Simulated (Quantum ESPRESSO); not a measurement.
# Thickness dependence of 2H-MoSSe, part 2 of 8

Aim: screening, gap and ionisation potential of 2H-MoSSe against the number of layers.

Quantum ESPRESSO 7.5; plane-wave DFT, PBE, GBRV ultrasoft pseudopotentials.

So far. Step 2 (Variable-cell relaxation, 1 layer):  The last row is no step: it is a fresh SCF in the final cell with a new plane-wave basis, +0 meV from the row before.

### 3. Self-consistent run, 1 layer: no field

The zero-field run is the reference. tefield and dipfield are on already, so that all runs share k-points and boundary.

Level of this step: plane-wave DFT, PBE, GBRV ultrasoft pseudopotentials (Quantum ESPRESSO 7.5).

Contents of n1.f0.in:

```
&control
  prefix = 'n1.f0'
  outdir = './out'
  pseudo_dir = './pseudo'
  calculation = 'scf'
  tprnfor = .true.
  tefield = .true.
  dipfield = .true.
/
&system
  ibrav = 0
  nat = 3
  ntyp = 3
  ecutwfc = 40
  ecutrho = 200
  occupations = 'smearing'
  smearing = 'fd'
  degauss = 0.004
  edir = 3
  emaxpos = 0.97
  eopreg = 0.04
  eamp = 0.0
  nbnd = 17
/
&electrons
  conv_thr = 1e-09
  mixing_beta = 0.4
  electron_maxstep = 120
  mixing_mode = 'plain'
/
ATOMIC_SPECIES
  Se  78.9710  se_pbe_v1.uspp.F.UPF
  Mo  95.9500  mo_pbe_v1.uspp.F.UPF
  S   32.0600  s_pbe_v1.4.uspp.F.UPF
CELL_PARAMETERS angstrom
  3.21824304500000 0.00000000000000 0.00000000000000
  -1.60912152200000 2.78708023200000 0.00000000000000
  0.00000000000000 0.00000000000000 20.39307137800000
ATOMIC_POSITIONS crystal
  Se  0.333333333300 0.666666666700 0.420951816200
  Mo  0.000000000000 0.000000000000 0.504718729200
  S   0.333333333300 0.666666666700 0.579816111100
K_POINTS automatic
  12 12 1 0 0 0
```

The run is started by

```console
$ OMP_NUM_THREADS=1 mpirun -n 4 pw.x -nk 4 -in n1.f0.in > n1.f0.out
```

Output:

```text
[banner, memory and clock lines left out]
Program PWSCF v.7.5 starts
[citation notice left out]

[...]
bravais-lattice index     =            0
     lattice parameter (alat)  =       6.0816  a.u.
     unit-cell volume          =    1234.3762 (a.u.)^3
     number of atoms/cell      =            3
     number of atomic types    =            3
     number of electrons       =        26.00
     number of Kohn-Sham states=           17
     kinetic-energy cutoff     =      40.0000  Ry
     charge density cutoff     =     200.0000  Ry
     scf convergence threshold =      1.0E-09
     mixing beta               =       0.4000
     number of iterations used =            8  plain     mixing
     Exchange-correlation=  SLA  PW   PBX  PBC
                           (   1   4   3   4   0   0   0)

[...]
PseudoPot. # 1 for Se read from file:
     ./pseudo/se_pbe_v1.uspp.F.UPF
     Pseudo is Ultrasoft + core correction, Zval =  6.0
     Generated by new atomic code, or converted to UPF format
     Using radial grid of  877 points,  6 beta functions with:
                l(1) =   0
                l(2) =   0
                l(3) =   1
                l(4) =   1
                l(5) =   2
                l(6) =   2
     Q(r) pseudized with  8 coefficients,  rinner =    1.300   1.300   1.300
                                                       1.300   1.300

     PseudoPot. # 2 for Mo read from file:
     ./pseudo/mo_pbe_v1.uspp.F.UPF
     Pseudo is Ultrasoft + core correction, Zval = 14.0
     Generated by new atomic code, or converted to UPF format
     Using radial grid of  889 points,  6 beta functions with:
                l(1) =   0
                l(2) =   0
                l(3) =   1
                l(4) =   1
                l(5) =   2
                l(6) =   2
     Q(r) pseudized with  6 coefficients,  rinner =    1.000   1.000   1.000
                                                       1.000   1.000

     PseudoPot. # 3 for S  read from file:
     ./pseudo/s_pbe_v1.4.uspp.F.UPF
     Pseudo is Ultrasoft + core correction, Zval =  6.0
     Generated by new atomic code, or converted to UPF format
     Using radial grid of  907 points,  6 beta functions with:
                l(1) =   0
                l(2) =   0
                l(3) =   1
                l(4) =   1
                l(5) =   2
                l(6) =   2
     Q(r) pseudized with  8 coefficients,  rinner =    1.300   1.300   1.300
                                                       1.300   1.300

     atomic species   valence    mass     pseudopotential
     Se                6.00    78.97100     Se( 1.00)
     Mo               14.00    95.95000     Mo( 1.00)
     S                 6.00    32.06000     S ( 1.00)

     No symmetry found

[...]
number of k points=    74  Fermi-Dirac smearing, width (Ry)=  0.0040
[...]
Dense  grid:    59063 G-vectors     FFT dimensions: (  27,  27, 180)

     Smooth grid:    42215 G-vectors     FFT dimensions: (  25,  25, 160)

     Initial potential from superposition of free atoms

     starting charge      25.9988, renormalised to      26.0000

     negative rho (up, down):  2.764E-03 0.000E+00

     Adding external electric field

     Computed dipole along edir(3) :
        Dipole               -0.0000 Ry au,         -0.0001 Debye
        Dipole field         -0.0000 Ry au,

        Potential amp.        0.0000 Ry
        Total length         36.9958 bohr

     Starting wfcs are   21 randomized atomic wfcs

     per-process dynamical memory:    66.2 Mb

     Self-consistent Calculation

     iteration #  1     ecut=    40.00 Ry     beta= 0.40
     Davidson diagonalization with overlap
     ethr =  1.00E-02,  avg # of iterations =  2.0

     Threshold (ethr) on eigenvalues was too large:
     Diagonalizing with lowered threshold

     Davidson diagonalization with overlap
     ethr =  7.25E-04,  avg # of iterations =  1.3

     negative rho (up, down):  2.820E-03 0.000E+00

     Adding external electric field

     Computed dipole along edir(3) :
        Dipole               -0.4312 Ry au,         -1.0960 Debye
        Dipole field         -0.0044 Ry au,

        Potential amp.        0.3248 Ry
        Total length         36.9958 bohr

     total energy              =    -207.13545924 Ry
     estimated scf accuracy    <       0.20766800 Ry

     iteration #  2     ecut=    40.00 Ry     beta= 0.40
[...]
negative rho (up, down):  2.781E-03 0.000E+00

[...]
Dipole                0.0352 Ry au,          0.0895 Debye
[...]
total energy              =    -207.10987813 Ry
     estimated scf accuracy    <       0.94257475 Ry

     iteration #  3     ecut=    40.00 Ry     beta= 0.40
[...]
negative rho (up, down):  2.777E-03 0.000E+00

[...]
Dipole               -0.0963 Ry au,         -0.2448 Debye
[...]
total energy              =    -207.20043957 Ry
     estimated scf accuracy    <       0.06371394 Ry

     iteration #  4     ecut=    40.00 Ry     beta= 0.40
[...]
negative rho (up, down):  2.793E-03 0.000E+00

[...]
Dipole               -0.0683 Ry au,         -0.1737 Debye
[...]
total energy              =    -207.20874815 Ry
     estimated scf accuracy    <       0.01511244 Ry

     iteration #  5     ecut=    40.00 Ry     beta= 0.40
[...]
negative rho (up, down):  2.805E-03 0.000E+00

[...]
Dipole               -0.0692 Ry au,         -0.1758 Debye
[...]
total energy              =    -207.21027418 Ry
     estimated scf accuracy    <       0.00071426 Ry

     iteration #  6     ecut=    40.00 Ry     beta= 0.40
[...]
negative rho (up, down):  2.803E-03 0.000E+00

[...]
Dipole               -0.0717 Ry au,         -0.1821 Debye
[...]
total energy              =    -207.21038629 Ry
     estimated scf accuracy    <       0.00016909 Ry

[...]
iteration # 10     ecut=    40.00 Ry     beta= 0.40
[...]
negative rho (up, down):  2.803E-03 0.000E+00

[...]
Dipole               -0.0715 Ry au,         -0.1819 Debye
[...]
total energy              =    -207.21043631 Ry
     estimated scf accuracy    <       0.00000023 Ry

     iteration # 11     ecut=    40.00 Ry     beta= 0.40
[...]
negative rho (up, down):  2.803E-03 0.000E+00

[...]
Dipole               -0.0715 Ry au,         -0.1817 Debye
[...]
total energy              =    -207.21043635 Ry
     estimated scf accuracy    <          3.0E-09 Ry

     iteration # 12     ecut=    40.00 Ry     beta= 0.40
[...]
negative rho (up, down):  2.804E-03 0.000E+00

[...]
Dipole               -0.0715 Ry au,         -0.1818 Debye
[...]
total energy              =    -207.21043637 Ry
     estimated scf accuracy    <          1.6E-09 Ry

     iteration # 13     ecut=    40.00 Ry     beta= 0.40
[...]
negative rho (up, down):  2.804E-03 0.000E+00

[...]
Dipole               -0.0715 Ry au,         -0.1818 Debye
[...]
End of self-consistent calculation

          k = 0.0000 0.0000 0.0000 (  5237 PWs)   bands (ev):

   -61.4867 -35.6440 -35.4264 -35.4264 -14.9641 -13.6532  -6.2110  -3.0962
    -3.0962  -2.6545  -1.8134  -1.8134  -0.7435   2.2200   2.2200   2.5589
     2.5589

          k = 0.0000 0.0962 0.0000 (  5235 PWs)   bands (ev):

   -61.4846 -35.6394 -35.4491 -35.4316 -14.8629 -13.6029  -6.0917  -3.3780
    -3.0167  -2.8431  -1.9509  -1.7505  -0.7699   2.0348   2.1517   2.3031
     2.4992

[...]
the Fermi energy is     0.1576 ev

!    total energy              =    -207.21043637 Ry
     estimated scf accuracy    <          7.5E-11 Ry
     smearing contrib. (-TS)   =      -0.00000000 Ry
     internal energy E=F+TS    =    -207.21043636 Ry

     The total energy is F=E-TS. E is the sum of the following terms:
     one-electron contribution =   -1108.00311628 Ry
     hartree contribution      =     554.79211809 Ry
     xc contribution           =     -57.57635233 Ry
     ewald contribution        =     403.57686208 Ry
     electric field correction =       0.00005209 Ry

     convergence has been achieved in  13 iterations

     negative rho (up, down):  2.804E-03 0.000E+00

     Forces acting on atoms (cartesian axes, Ry/au):

     atom    1 type  1   force =     0.00000005   -0.00000001   -0.00469178
     atom    2 type  2   force =    -0.00000004   -0.00000002   -0.00005745
     atom    3 type  3   force =    -0.00000001    0.00000004    0.00474923

     Total force =     0.006676     Total SCF correction =     0.000024

[...]
```

Run time: 47 s. Hardware: 4 MPI ranks of Arm Neoverse V1, shared host; peak memory 0.42 GiB.

This step gave:

```
free energy                          : -2819.2416 eV
Fermi energy                         : 0.1576 eV
dipole along the normal              : -0.03785 e·Å
valence top, on the run's zero       : -0.6670 eV
conduction bottom, on the run's zero : 0.9997 eV
gap by band count                    : 1.667 eV
```

The run needed 13 iterations to bring the estimated error under 1e-09 Ry; the largest force on any atom, held or free, is 0.12 eV/Å.

### 4. Potential by pp.x, 1 layer

plot_num = 11 writes the bare and Hartree potential. It leaves out exchange and correlation, which fade slowly, so it flattens close to the surface.

Contents of n1.f0.pot.in:

```
&inputpp
  prefix = 'n1.f0'
  outdir = './out'
  filplot = 'n1.f0.pot.dat'
  plot_num = 11
/
```

The run is started by

```console
$ OMP_NUM_THREADS=1 mpirun -n 4 pp.x -in n1.f0.pot.in > n1.f0.pot.out
```

Output:

```text
[banner, memory and clock lines left out]
Program POST-PROC v.7.5 starts

          URL

     ./out/n1.f0.save/

     IMPORTANT: XC functional enforced from input :
     Exchange-correlation= PBE
                           (   1   4   3   4   0   0   0)
     Any further DFT definition will be discarded
     Please, verify this is what you really want

     negative rho (up, down):  2.804E-03 0.000E+00

     Adding external electric field

     Computed dipole along edir(3) :
        Dipole               -0.0715 Ry au,         -0.1818 Debye
        Dipole field         -0.0007 Ry au,

        Potential amp.        0.0539 Ry
        Total length         36.9958 bohr

     Calling punch_plot, plot_num =  11

     Adding external electric field

     Computed dipole along edir(3) :
        Dipole               -0.0715 Ry au,         -0.1818 Debye
        Dipole field         -0.0007 Ry au,

        Potential amp.        0.0539 Ry
        Total length         36.9958 bohr

     Writing data to file  n1.f0.pot.dat
     Message from routine chdens:
     namelist plot not found or invalid, exiting
```

It took 1.1 s on 4 MPI ranks; peak memory 0.09 GiB.

Numbers from this step:

* slope of the potential above: 1.96e-5 eV/Å
* upper vacuum line continued to the top atoms, over the valence top: 6.006 eV
* slope of the potential below: -3.36e-5 eV/Å
* lower vacuum line continued to the bottom atoms, over the valence top: 5.242 eV
* vacuum level at the upper face over the valence top of the mesh: 6.006 eV
* vacuum level at the lower face over the valence top of the mesh: 5.242 eV

Electrostatic potential energy of an electron, with the sawtooth; zero at the highest filled level of the SCF mesh. The potential energy, planar mean by z:

| z (Å) | potential energy, planar mean (eV) |
| --- | --- |
| 0.0 | 5.43 |
| 0.5 | 5.24 |
| 1.0 | 5.24 |
| 1.5 | 5.24 |
| 2.0 | 5.24 |
| 2.5 | 5.24 |
| 3.0 | 5.24 |
| 3.5 | 5.24 |
| 4.0 | 5.24 |
| 4.5 | 5.24 |
| 5.0 | 5.24 |
| 5.5 | 5.24 |
| 6.0 | 5.22 |
| 6.5 | 5.13 |
| 7.0 | 4.74 |
| 7.5 | 3.00 |
| 8.0 | -4.66 |
| 8.5 | -16.7 |
| 9.0 | -10.8 |
| 9.5 | -5.55 |
| 10.0 | -20.5 |
| 10.5 | -23.1 |
| 11.0 | -7.37 |
| 11.5 | -10.0 |
| 12.0 | -11.2 |
| 12.5 | 0.0630 |
| 13.0 | 4.76 |
| 13.5 | 5.75 |
| 14.0 | 5.95 |
| 14.5 | 5.99 |
| 15.0 | 6.00 |
| 15.5 | 6.01 |
| 16.0 | 6.01 |
| 16.5 | 6.01 |
| 17.0 | 6.01 |
| 17.5 | 6.01 |
| 18.0 | 6.01 |
| 18.5 | 6.01 |
| 19.0 | 6.01 |
| 19.5 | 6.01 |
| 20.0 | 5.80 |

### 5. Ground state, 1 layer: field 0.1 V/Å

eamp is the field in Hartree atomic units (1 a.u. = 51.42 V/Å). With dipfield on, it is the field in the vacuum beside an isolated sheet. The run starts from the density of the one before.

n1.f1.in is the input of step 3 with these lines changed:

```diff
@@ -1,3 +1,3 @@
 &control
-  prefix = 'n1.f0'
+  prefix = 'n1.f1'
   outdir = './out'
@@ -21,3 +21,3 @@
   eopreg = 0.04
-  eamp = 0.0
+  eamp = 0.00194469
   nbnd = 17
@@ -29,2 +29,3 @@
   mixing_mode = 'plain'
+  startingpot = 'file'
 /
```

The run is started by

```console
$ cp -r out/n1.f0.save out/n1.f1.save
$ OMP_NUM_THREADS=1 mpirun -n 4 pw.x -nk 4 -in n1.f1.in > n1.f1.out
```

Output:

```text
[banner, memory and clock lines left out]
Program PWSCF v.7.5 starts
[...]
number of electrons       =        26.00
     number of Kohn-Sham states=           17
     kinetic-energy cutoff     =      40.0000  Ry
     charge density cutoff     =     200.0000  Ry
[...]
number of k points=    74  Fermi-Dirac smearing, width (Ry)=  0.0040
[...]
Dense  grid:    59063 G-vectors     FFT dimensions: (  27,  27, 180)
[...]
The initial density is read from file :
[...]
negative rho (up, down):  2.804E-03 0.000E+00
[...]
Starting wfcs are   21 randomized atomic wfcs
[...]
negative rho (up, down):  2.802E-03 0.000E+00
[...]
estimated scf accuracy    <       0.00968444 Ry
[...]
negative rho (up, down):  2.807E-03 0.000E+00
[...]
estimated scf accuracy    <       0.12761959 Ry
[...]
negative rho (up, down):  2.805E-03 0.000E+00
[...]
estimated scf accuracy    <       0.00015252 Ry
[...]
negative rho (up, down):  2.805E-03 0.000E+00
[...]
estimated scf accuracy    <       0.00001147 Ry
[...]
negative rho (up, down):  2.804E-03 0.000E+00
[...]
estimated scf accuracy    <       0.00000271 Ry
[...]
negative rho (up, down):  2.804E-03 0.000E+00
[...]
estimated scf accuracy    <       0.00000016 Ry
[...]
negative rho (up, down):  2.804E-03 0.000E+00
[...]
estimated scf accuracy    <          8.0E-09 Ry
[...]
negative rho (up, down):  2.804E-03 0.000E+00
[...]
estimated scf accuracy    <          1.2E-09 Ry
[...]
negative rho (up, down):  2.803E-03 0.000E+00
[...]
Computed dipole along edir(3) :
        Dipole               -0.0214 Ry au,         -0.0544 Debye
        Dipole field         -0.0002 Ry au,
        E field amplitude [Ha a.u.]:  1.9447E-03
        Potential amp.        0.1600 Ry
        Total length         36.9958 bohr
[...]
the Fermi energy is     0.1668 ev
!    total energy              =    -207.21025587 Ry
     estimated scf accuracy    <          5.7E-10 Ry
     smearing contrib. (-TS)   =      -0.00000000 Ry
     internal energy E=F+TS    =    -207.21025587 Ry
[...]
one-electron contribution =   -1107.98536635 Ry
     hartree contribution      =     554.77432578 Ry
     xc contribution           =     -57.57616520 Ry
     ewald contribution        =     403.57686208 Ry
     electric field correction =       0.00008783 Ry
     convergence has been achieved in   9 iterations
     negative rho (up, down):  2.803E-03 0.000E+00
[...]
Total force =     0.006667     Total SCF correction =     0.000151
[...]
```

Wall time 36 s (4 MPI ranks); peak memory 0.57 GiB.

This step gave:

| Quantity | Value |
| --- | --- |
| free energy | -2819.2392 eV |
| Fermi energy | 0.1668 eV |
| dipole along the normal | -0.01133 e·Å |
| valence top, on the run's zero | -0.6582 eV |
| conduction bottom, on the run's zero | 1.009 eV |

(Continued in part 3 of 8.)

[Logs are printed without paths, hosts, clocks, repeated set-up lines and the standing remarks that a program may print on its own settings, such as how far it seeks lower states.]

[Hosts, paths, dates, database ids (printed as entryN), source tags and the programs' standing remarks are cut or masked in the printed files.]

[Maps of the electrostatic potential energy from the unnamed code leave out the sawtooth potential of an applied field or a dipole correction, so their vacuum need not be flat; planar profiles and work functions include it.]
